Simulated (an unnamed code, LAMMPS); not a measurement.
# Hybrid functionals on glassy Na2MgSi3O8 (112 atoms), part 2 of 4

Aim: see how levels and forces of glassy Na2MgSi3O8 (112 atoms) change from semilocal to hybrid functionals, and at what cost.

unnamed code; Kohn-Sham DFT, PBE, PAW (set soft_2), plane waves.

The cell: 8 Mg, 16 Na, 64 O and 24 Si. The quench rate of 10 K/ps far exceeds what a furnace or splat quench reaches. The network of bonds at the start is that of the classical potential that made the cell. The Brillouin zone is sampled at Γ only, in a cell whose shortest periodic width is 11 Å.

So far. Step 3 (Plane-wave single point): The r.m.s. force component of 1.3 eV/Å and the pressure of 4.3 GPa set the scale for the differences below.

**4. Functional HSE06**

HSE06 mixes in a quarter of exact exchange at short range, which counters self-interaction, at a higher cost.

This step: Kohn-Sham DFT, HSE06, PAW (set soft_2), plane waves (unnamed code).

Contents of input.yaml:

```yaml
crystal:
  lattice:
    - [11.20281, 0.0, 0.0]
    - [0.0, 11.20281, 0.0]
    - [0.0, 0.0, 11.20281]
  atoms:
    [... the 112 atom lines of step 3 ...]
kpoints:
  mp_grid: { grid: [1, 1, 1] }
hamiltonian:
  xc: hse06
scf:
  occupations: { method: fixed }
output:
  forces: true
  stress: true
  populations: true
  dos:
    method: { smearing: { sigma: 0.08 } }
    de: 0.1
    projected: { site_lists: { Mg: [Mg], Na: [Na], O: [O], Si: [Si] } }
  eigenvalues: true
```

Run with:

```console
> dft run input.yaml --threads 5 --pin off --max-ram 76800MiB --backend cuda --events-out ev --progress --plain --runs-dir out
```

Output:

```text
Warning: output.stress: scf.convergence.dr2_threshold = 1e-7 eV (the SCF's general default) is looser than the 1.6e-9 eV advised for a printed stress (1e-10 eV for each atom of the cell: 112, of which 16 are counted). What an SCF threshold leaves in a stress goes as its square root, and in the free energy as the threshold itself, and one threshold admits the most on a small cell: [...]
Warning: output.stress: scf.exx.energy_threshold = 1e-6 eV is looser than the 1.6e-7 eV advised for a stress under a hybrid functional (1e-8 eV for each atom of the cell: 112, of which 16 are counted). Every SCF of the exchange loop can meet its threshold on dr2 while the loop round them stops early: [...]
exact exchange: scf.exx.singularity resolves to wigner_seitz, which cuts the screened interaction at the faces of the exchange supercell's Wigner-Seitz cell, so that each pair interacts once, at the shortest of its separations (the periodic images that this leaves out come, [...]
[...]
davidson cushion auto → on  (no smearing: the cushion is to keep the highest requested band from converging to the state above it; pin scf.eigensolver.cushion to override)
[...]
GPU FFT provider: cuFFT
GPU libraries: cuBLAS 13.8.2, cuFFT 12.4.0, cuSOLVER 12.3.4
Crystal: 112 atoms, lattice volume = 1405.986 Å³
Basis set: ecut = 420 eV, 27609 PW (Γ), exchange–correlation on 150×150×150 points (8 copies of the dense FFT grid, shifted against one another)
Bands: 464, of which v1, the nominal top of the filled ones, is band 352 counted from 1 (351 counted from 0)
Symmetry: 1 space group operations
[...]
k-points: 1
[...]
GPU buffer pool allocated for 421875 grid points (all kernels)
[...]
SCF iter   1: F=—  HF=-90860.123875 eV  |F-HF|=—  |Δ(HF+E_count)|=         —  Δρ=2.41e-3  dr2=1.66e-1  ethr=1.77e-3  ⟨swp⟩=10.0  Hψ=2414  notcnv=0
[...]
SCF iter   4: F=—  HF=-90860.109612 eV  |F-HF|=—  |Δ(HF+E_count)|=   2.59e-3  Δρ=3.74e-4  dr2=1.38e-3  ethr=7.04e-7  ⟨swp⟩=4.0  Hψ=1212  notcnv=0
SCF iter   5: F=-90860.110047 eV  HF=-90860.110019 eV  |F-HF|=2.80e-5  |Δ(HF+E_count)|=   4.07e-4  Δρ=1.21e-4  dr2=1.25e-4  ethr=1.97e-7  ⟨swp⟩=4.0  Hψ=1222  notcnv=0
SCF 1 stopped early in 5 iterations: F = -90860.110047 eV  dr2 = 1.25e-4
[...]
GPU FFT provider: cuFFT
GPU libraries: cuBLAS 13.8.2, cuFFT 12.4.0, cuSOLVER 12.3.4
[...]
GPU buffer pool allocated for 421875 grid points (all kernels)
[...]
Exchange kernel: α = 0.2500, screened, ω = 0.2079 Å⁻¹, Wigner–Seitz truncation, v(0) = 955.2723 eV·Å³, q-mesh 1×1×1, nearest image of the exchange supercell L = 11.20 Å, pair-density grid 54×54×54, without the augmentation charges, whose exchange is taken in its separable form (sized by the pseudopotential files, [...]
Frozen-core exchange: fock
SCF iter   1: F=—  HF=-90870.341703 eV  |F-HF|=—  |Δ(HF+E_count)|=         —  Δρ=7.39e-3  dr2=6.27e-1  ethr=1.78e-7  ⟨swp⟩=10.0  Hψ=2869  notcnv=0
[...]
SCF iter   6: F=—  HF=-90870.296715 eV  |F-HF|=—  |Δ(HF+E_count)|=   4.14e-4  Δρ=2.24e-4  dr2=7.08e-4  ethr=1.59e-7  ⟨swp⟩=4.0  Hψ=1354  notcnv=0
SCF iter   7: F=-90870.296504 eV  HF=-90870.296540 eV  |F-HF|=3.60e-5  |Δ(HF+E_count)|=   1.75e-4  Δρ=5.62e-5  dr2=4.36e-5  ethr=9.29e-8  ⟨swp⟩=4.0  Hψ=1071  notcnv=0
SCF 2 stopped early in 7 iterations: F = -90870.296504 eV  dr2 = 4.36e-5
  Residual-converged pass: ⟨swp⟩=4.0  Hψ=1400  notcnv=0  max |occ|·‖R‖ = 4.8e-6 eV (tolerance 6.7e-6 eV)  dr2=4.27e-5  dr2_onsite=1.76e-6  max |Δocc| = 0.0e0
hybrid outer 1: dexx = +2.130e-1 eV, tail = 4.38e-4 eV
GPU FFT provider: cuFFT
GPU libraries: cuBLAS 13.8.2, cuFFT 12.4.0, cuSOLVER 12.3.4
GPU buffer pool allocated for 421875 grid points (all kernels)
[...]
Frozen-core exchange: fock
SCF iter   1: F=—  HF=-90870.292942 eV  |F-HF|=—  |Δ(HF+E_count)|=         —  Δρ=3.90e-5  dr2=1.27e-5  ethr=3.11e-7  ⟨swp⟩=6.0  Hψ=1099  notcnv=0
[...]
SCF iter   5: F=-90870.292947 eV  HF=-90870.292947 eV  |F-HF|=1.59e-9  |Δ(HF+E_count)|=   3.74e-9  Δρ=7.07e-7  dr2=7.17e-9  ethr=9.41e-12 (applied; sched 3.97e-12)  ⟨swp⟩=3.0  Hψ=1023  notcnv=0
SCF 3 converged in 5 iterations: F = -90870.292947 eV  dr2 = 7.17e-9
[...]
hybrid outer 2: dexx = +5.734e-6 eV, tail = 7.81e-8 eV, Δε = 3.42e-3 eV (about 5.72e-5 eV left of the loop's levels), ΔF = 3.96e-3 eV/Å (tail 3.18e-4)
the search or the solves at the SCF's close seem to have found levels that the self-consistency loop had missed (the run counts 1). By its estimate they hold under 1e-12 electrons; where the run keeps them, the occupations were computed again with them
hybrid SCF converged: 2 outer / 12 inner (+5 warm-up), last move |dexx| = 5.73e-6 eV, tail = 7.81e-8 eV
Stability not checked: this state was not tested for a lower state beside it, because the functional holds exact exchange (a hybrid, or Hartree-Fock), whose exchange loop this test does not read (fock_operator; see scf.lower_state_search)
Free energy (F): -90870.292947 eV
Frozen-core exchange: fock
[...]
Internal energy: -90870.292947 eV  (E = F + TS)
E sigma→0 (E₀):  -90870.292947 eV
Fermi energy:    4.156120 eV
[...]
Σ components = -90870.292947   (vs F -90870.292947, Δ=0.00e0)
--- Forces (eV/Å), atoms counted from 1 ---
  atom   1  Mg    -0.61019118    -0.01296642    -0.07452882
  atom   2  Mg     0.12029989     1.47438690     0.62822277
  atom   3  Mg    -0.13740567    -0.96433924     1.04269556
  atom   4  Mg    -0.40655653     0.36227249    -0.20807240
[...]
atom 112  Si     3.15976983     4.29622750     0.06594917
  max |Σ_I F_I| component: 1.56e-4 eV/Å
--- Stress (GPa, compression-positive) ---
       -0.725782       0.123454       0.466618
        0.123455       0.651680       1.969998
        0.466623       1.969996      -0.594272
  P = ⅓ Tr σ = -0.2228 GPa (-2.228 kbar)
--- Band table (eV) ---
[...]
--- Löwdin populations: 112 sites ---
  site symbol       q [e]
     0     Mg      8.3477
     1     Mg      8.3830
     2     Mg      8.3521
[...]
111     Si      2.3253
  spilling = 0.009994 (of n_electrons = 704.000000)
```

Elapsed: 42 s, on 1 × NVIDIA H100 80GB HBM3 with 5 threads of AMD EPYC 7R13 (Zen 3), shared host; peak memory 4.3 GiB; 2.6 min of CPU time.

That memory is the host's; the program planned up to 5.1 GiB on the GPU.

The program notes that the exchange threshold is loose for the stress and the SCF threshold is loose for the stress.

Forces differ from the reference by 174 meV/Å r.m.s., 13 % of their size; the pressure by -4.5 GPa and the gap by +1.5 eV. It took 42 s and 17 cycles; the reference's time can't be set against it, since the two runs asked for unlike analyses.

Numbers from this run:

| Quantity | Value |
| --- | --- |
| free energy | -90870.2929 eV |
| free energy per atom | -811.3419 eV/atom |
| SCF cycles | 17 |
| pressure | -0.2228 GPa |
| r.m.s. force component | 1.299 eV/Å |
| longest force | 6.69 eV/Å |
| Fermi energy | 4.156 eV |
| gap (highest filled to lowest empty level) | 3.699 eV |
| spilling of the projection | 0.009994 |

Length of the force by element and coordination:

```
element  coordination  atoms  mean length of the force (eV/Å)  spread  least   most
     Mg           all      8                             1.16   0.504  0.364   1.64
     Mg             3      1                             1.63       0   1.63   1.63
     Mg             4      5                             1.08   0.500  0.364   1.64
     Mg             5      1                            0.583       0  0.583  0.583
     Mg             6      1                             1.61       0   1.61   1.61
     Na           all     16                            0.747   0.343  0.381   1.48
     Na             4      3                            0.778   0.290  0.522   1.18
     Na             5      7                            0.656   0.246  0.384   1.21
     Na             6      5                            0.885   0.453  0.381   1.48
     Na             7      1                            0.596       0  0.596  0.596
      O           all     64                             1.65    1.24  0.248   6.69
      O             2     11                             1.27   0.614  0.248   2.43
      O             3     24                             2.03    1.62  0.379   6.69
      O             4     25                             1.51   0.979  0.424   4.66
      O             5      4                             1.31   0.606  0.681   2.31
     Si           all     24                             3.03    1.45  0.263   5.69
```

Löwdin charges by element and coordination (they lack the spilled electrons, 0.063 e an atom on average):

```
element  coordination  atoms  mean charge (e)  spread   least    most
     Mg           all      8             1.64  0.0128    1.62    1.66
     Mg             3      1             1.66       0    1.66    1.66
     Mg             4      5             1.64  0.0076    1.63    1.65
     Mg             5      1             1.63       0    1.63    1.63
     Mg             6      1             1.62       0    1.62    1.62
     Na           all     16            0.796  0.0147   0.770   0.821
     Na             4      3            0.788  0.0141   0.777   0.808
     Na             5      7            0.799  0.0176   0.770   0.821
     Na             6      5            0.796  0.0085   0.787   0.807
     Na             7      1            0.804       0   0.804   0.804
      O           all     64           -0.951   0.121   -1.38  -0.796
      O             2     11           -0.832  0.0177  -0.856  -0.796
      O             3     24           -0.909  0.0946   -1.08  -0.821
      O             4     25            -1.01  0.0872   -1.11  -0.844
      O             5      4            -1.16   0.142   -1.38   -1.01
     Si           all     24             1.75  0.0426    1.66    1.83
```

States in the cell by windows of 1 eV, zero at the Fermi level; the larger projections on atomic orbitals stand beside the total:

```
from (eV)  to (eV)  total   O p  Si p
      -10       -9   14.5  10.3   1.5
       -9       -8   19.3  14.4   3.1
       -8       -7   18.7  14.4   3.4
       -7       -6   30.2  24.2   3.1
       -6       -5   55.4  47.3   3.8
       -5       -4   55.3  50.0   2.2
       -4       -3   66.3  61.9   1.6
       -3       -2   69.2  65.8   1.2
       -2       -1   32.0  30.7   0.3
       -1        0    6.1   5.9   0.1
        0        1    0.8   0.7   0.0
        1        3    0.0   0.0   0.0
        3        4    2.0   0.1   0.0
        4        5    2.0   0.2   0.1
```

The curve was stored every 0.10 eV, coarse against its broadening of 0.08 eV, so these counts are rough.

With fixed occupations the program's Fermi level is the highest filled level; weight inside the gap is the broadening of levels at its edges.

Between -26 and -10 eV lie 240 more states.

The stored curve holds about 608 of the 704 electrons; the rest, give or take the few that broadening carries across the Fermi level, lie in deeper levels below its range.

The levels nearest the highest filled one (over half full), pooled over k-points and spins:

```
level less the highest filled one (eV)  occupation
                                 -1.21           2
                                 -1.19           2
                                -0.989           2
                                -0.757           2
                                -0.437           2
                                     0           2
                                  3.70           0
                                  4.58           0
                                  5.36           0
                                  5.47           0
                                  5.83           0
                                  5.92           0
```

**5. Functional r2SCAN (500 eV)**

The meta-GGA r2SCAN uses the kinetic energy density as well as the density and its gradient. Besides, the cutoff goes from 420 to 500 eV.

This step: Kohn-Sham DFT, r2SCAN, PAW (set soft_2), plane waves (unnamed code).

Changes to input.yaml since step 4:

```diff
@@ -10,3 +10,3 @@
 hamiltonian:
-  xc: hse06
+  xc: r2scan
 scf:
```

Output:

```text
[...]
GPU FFT provider: cuFFT
GPU libraries: cuBLAS 13.8.2, cuFFT 12.4.0, cuSOLVER 12.3.4
Crystal: 112 atoms, lattice volume = 1405.986 Å³
Basis set: ecut = 500 eV, 35729 PW (Γ), exchange–correlation on 360×360×360 points (64 copies of the dense FFT grid, shifted against one another)
Bands: 464, of which v1, the nominal top of the filled ones, is band 352 counted from 1 (351 counted from 0)
Symmetry: 1 space group operations
[...]
k-points: 1
[...]
GPU buffer pool allocated for 729000 grid points (all kernels)
GPU transforms: local potential: pruned to the plane-wave sphere, on 81×81×81; band sums: pruned to the plane-wave sphere, on 90×90×90
[...]
SCF iter   1: F=—  HF=-91082.937871 eV  |F-HF|=—  |Δ(HF+E_count)|=         —  Δρ=8.71e-3  dr2=1.04e0  dr2_τ=7.33e0  ethr=1.77e-3  ⟨swp⟩=4.0  Hψ=1686  notcnv=0  defer=110
[...]
SCF iter   8: F=—  HF=-91085.570471 eV  |F-HF|=—  |Δ(HF+E_count)|=   1.77e-6  Δρ=1.06e-5  dr2=1.43e-6  dr2_τ=1.77e-7  ethr=9.18e-10  ⟨swp⟩=2.0  Hψ=658  notcnv=0  defer=108
SCF iter   9: F=-91085.570471 eV  HF=-91085.570471 eV  |F-HF|=7.35e-9  |Δ(HF+E_count)|=   3.65e-9  Δρ=2.65e-6  dr2=8.68e-8  dr2_τ=1.06e-8  ethr=1.42e-11  ⟨swp⟩=15.0  Hψ=2971  notcnv=0
SCF 1 converged in 9 iterations: F = -91085.570471 eV  dr2 = 8.68e-8
[...]
SCF converged after 9 iterations
Free energy (F): -91085.570471 eV
[...]
Internal energy: -91085.570471 eV  (E = F + TS)
E sigma→0 (E₀):  -91085.570471 eV
Fermi energy:    4.953791 eV
[...]
Σ components = -91085.570471   (vs F -91085.570471, Δ=0.00e0)
--- Forces (eV/Å), atoms counted from 1 ---
  atom   1  Mg    -0.54451775     0.00440749    -0.08388964
  atom   2  Mg     0.12297896     1.46531913     0.62218719
  atom   3  Mg    -0.22646842    -0.97226166     1.06563595
  atom   4  Mg    -0.39664773     0.42357863    -0.21124353
[...]
atom 112  Si     3.11589622     4.28132028     0.07067781
  max |Σ_I F_I| component: 3.42e-4 eV/Å
--- Stress (GPa, compression-positive) ---
       -0.895100       0.112150       0.458658
        0.112149       0.535781       1.983418
        0.458658       1.983421      -0.755202
  P = ⅓ Tr σ = -0.3715 GPa (-3.715 kbar)
--- Band table (eV) ---
[...]
--- Löwdin populations: 112 sites ---
  site symbol       q [e]
     0     Mg      8.3510
     1     Mg      8.3849
     2     Mg      8.3562
[...]
111     Si      2.3200
  spilling = 0.009902 (of n_electrons = 704.000000)
```

Run time: 4.2 s. Hardware: 1 × NVIDIA H100 80GB HBM3 with 5 threads; peak memory 1.5 GiB.

That memory is the host's; the program planned up to 5.3 GiB on the GPU.

Forces differ from the reference by 136 meV/Å r.m.s., 10 % of their size; the pressure by -4.7 GPa and the gap by +0.53 eV.

**6. Functional LDA**

LDA has no gradient correction and tends to overbind.

This step: Kohn-Sham DFT, LDA, PAW (set soft_2), plane waves (unnamed code).

Changes to input.yaml since step 5:

```diff
@@ -10,3 +10,3 @@
 hamiltonian:
-  xc: r2scan
+  xc: lda
 scf:
```

Output:

```text
[...]
GPU FFT provider: cuFFT
GPU libraries: cuBLAS 13.8.2, cuFFT 12.4.0, cuSOLVER 12.3.4
Crystal: 112 atoms, lattice volume = 1405.986 Å³
Basis set: ecut = 420 eV, 27609 PW (Γ)
Bands: 464, of which v1, the nominal top of the filled ones, is band 352 counted from 1 (351 counted from 0)
Symmetry: 1 space group operations
[...]
k-points: 1
[...]
GPU buffer pool allocated for 421875 grid points (all kernels)
[...]
SCF iter   1: F=—  HF=-88942.324301 eV  |F-HF|=—  |Δ(HF+E_count)|=         —  Δρ=1.43e-2  dr2=2.59e0  ethr=1.77e-3  ⟨swp⟩=4.0  Hψ=1689  notcnv=0  defer=110
[...]
SCF iter   9: F=—  HF=-88941.494288 eV  |F-HF|=—  |Δ(HF+E_count)|=   7.44e-8  Δρ=6.63e-6  dr2=5.47e-7  ethr=2.76e-10  ⟨swp⟩=2.0  Hψ=658  notcnv=0  defer=108
SCF iter  10: F=-88941.494288 eV  HF=-88941.494288 eV  |F-HF|=7.52e-9  |Δ(HF+E_count)|=   2.21e-8  Δρ=1.75e-6  dr2=4.58e-8  ethr=1.42e-11  ⟨swp⟩=16.0  Hψ=2760  notcnv=0
SCF 1 converged in 10 iterations: F = -88941.494288 eV  dr2 = 4.58e-8
[...]
SCF converged after 10 iterations
Free energy (F): -88941.494288 eV
[...]
Internal energy: -88941.494288 eV  (E = F + TS)
E sigma→0 (E₀):  -88941.494288 eV
Fermi energy:    4.881248 eV
[...]
Σ components = -88941.494288   (vs F -88941.494288, Δ=0.00e0)
--- Forces (eV/Å), atoms counted from 1 ---
  atom   1  Mg    -0.59140817    -0.02361631    -0.06227735
  atom   2  Mg     0.11376554     1.40448781     0.58514018
  atom   3  Mg    -0.08750561    -0.92032371     0.99586972
  atom   4  Mg    -0.42843093     0.37089708    -0.20116587
[...]
atom 112  Si     2.93016330     4.17992761     0.11116002
  max |Σ_I F_I| component: 6.05e-4 eV/Å
--- Stress (GPa, compression-positive) ---
       -3.264362       0.103236       0.392326
        0.103236      -1.957239       1.880162
        0.392326       1.880162      -3.236022
  P = ⅓ Tr σ = -2.8192 GPa (-28.192 kbar)
--- Band table (eV) ---
[...]
--- Löwdin populations: 112 sites ---
  site symbol       q [e]
     0     Mg      8.3900
     1     Mg      8.4292
     2     Mg      8.3968
[...]
111     Si      2.4313
  spilling = 0.010261 (of n_electrons = 704.000000)
```

It took 3.1 s on 1 × NVIDIA H100 80GB HBM3 with 5 threads; peak memory 1.1 GiB.

That memory is the host's; the program planned up to 4.6 GiB on the GPU.

Forces differ from the reference by 155 meV/Å r.m.s., 12 % of their size; the pressure by -7.1 GPa and the gap by -0.12 eV.

[end of part 2 of 4]

[Logs are printed without paths, hosts, clocks, repeated set-up lines and the standing remarks that a program may print on its own settings, such as how far it seeks lower states.]

[Hosts, paths, dates, database ids (printed as entryN), source tags and the programs' standing remarks are cut or masked in the printed files.]
